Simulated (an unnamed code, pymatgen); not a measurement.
# Diffraction from KRuCl6 with vacancies on the K site 2

Space group R-3m (no. 166), a = 9.0106 Å, c = 8.3133 Å.

```csv
site,atom,x,y,z
3a,Ru,0,0,0
3b,K,0,0,1/2
18h,Cl,0.4279,0.2140,0.4925
```

The structure is made up (other elements in a known structure type) and was relaxed with DFT (PBEsol) in that symmetry; it need not be stable.

The pattern is calculated, not measured: kinematic powder X-ray diffraction, neutral independent atoms without anomalous dispersion, Lorentz-polarisation factor of an unpolarised beam without monochromator (pymatgen; no thermal factor). In this Laue class inequivalent planes fall at the same angle; a line is named by one strong member, which may differ between radiations.

Radiation: Cu Kα (mean) X-rays, λ = 1.54184 Å; lines of intensity 0.1 or more. Sites are counted in the order of the table. The series: vacancies on the K site 2. At x = 0.2 the mixed sites hold 0.8 K (multiplicity 3), and the other members scale with x.

Line positions don't change along the series; relative intensities do.

```csv
2θ (°),hkl,x = 0,0.05,0.2
15.57,101,66.5,70.5,83.2
19.70,110,59.8,58.6,55.3
24.26,012,33.8,33.2,31.2
25.21,021,42.6,44.5,50.7
31.45,202,2.6,2.5,1.9
32.20,211,9.0,8.6,7.3
32.31,003,8.3,8.2,7.9
34.48,300,1.4,1.3,0.9
37.39,122,100.0,100.0,100.0
38.13,113,8.9,9.5,11.4
40.03,220,19.8,19.7,19.3
43.19,131,15.8,16.5,18.9
45.15,104,3.6,3.5,3.2
47.36,312,3.6,3.4,3.0
47.97,033,18.6,19.4,21.7
49.70,024,2.3,2.2,2.0
```

Among lines that reach an intensity of 2 and stay in both lists, at x = 0.2 113 rises most in proportion (8.9 to 11.4) and 202 falls most (2.6 to 1.9). Each list is scaled to its own strongest line, so a change of that line moves all others; ratios of lines are what counts.

**Question.** A further sample has I(113) = 10.75 and I(202) = 2.10. What is x?

The ratio I(113)/I(202) runs 3.371 at 0, 3.873 at 0.05, 5.922 at 0.2. The sample's 5.119 interpolates to 0.149 on a logarithmic scale of the ratio; the value used was 0.15.

The same ends with neutrons of λ = 1 Å (isotropic B of 1.06 Å² (Ru), 1.47 Å² (K) and 1.13 Å² (Cl)), 2θ from 0° to 35°, the lines of either list (24 at most); a dash means under 0.1:

```csv
2θ (°),hkl,x = 0,0.2
10.08,101,27.9,32.1
12.74,110,3.3,2.6
15.67,012,1.5,1.1
16.28,021,35.5,39.0
20.25,202,8.3,9.4
20.73,211,65.5,64.5
20.79,003,34.0,34.2
22.16,300,9.5,10.6
24.00,122,100.0,100.0
24.46,113,3.5,4.3
25.65,220,10.8,10.5
27.62,131,18.4,20.3
28.83,104,0.2,0.3
30.20,312,3.1,3.7
30.53,401,4.1,3.9
30.57,033,32.1,34.7
31.64,024,0.5,0.6
32.89,042,10.9,10.7
33.20,321,15.9,17.4
33.24,223,1.5,1.2
34.15,410,3.3,3.0
34.23,214,48.0,48.0
```

Wall times in the study that this comes from, which may hold more runs than are used here (KRuCl6), all on 4 threads of Arm Neoverse V1, shared host:

| program | run | level | atoms | k-mesh | cutoff | runs | wall time |
| --- | --- | --- | --- | --- | --- | --- | --- |
| pymatgen | X-ray powder pattern | – | – | – | – | 4 | 1.5 to 1.6 s each |
| pymatgen | neutron powder pattern | – | – | – | – | 2 | 1.6 s each |
| unnamed code | cell relaxation | PBEsol | 8 | 5×5×5 | 420 eV | 1 | 29 s |

[Logs are printed without paths, hosts, clocks, repeated set-up lines and the standing remarks that a program may print on its own settings, such as how far it seeks lower states.]

[A formula made up here can match a known compound.]
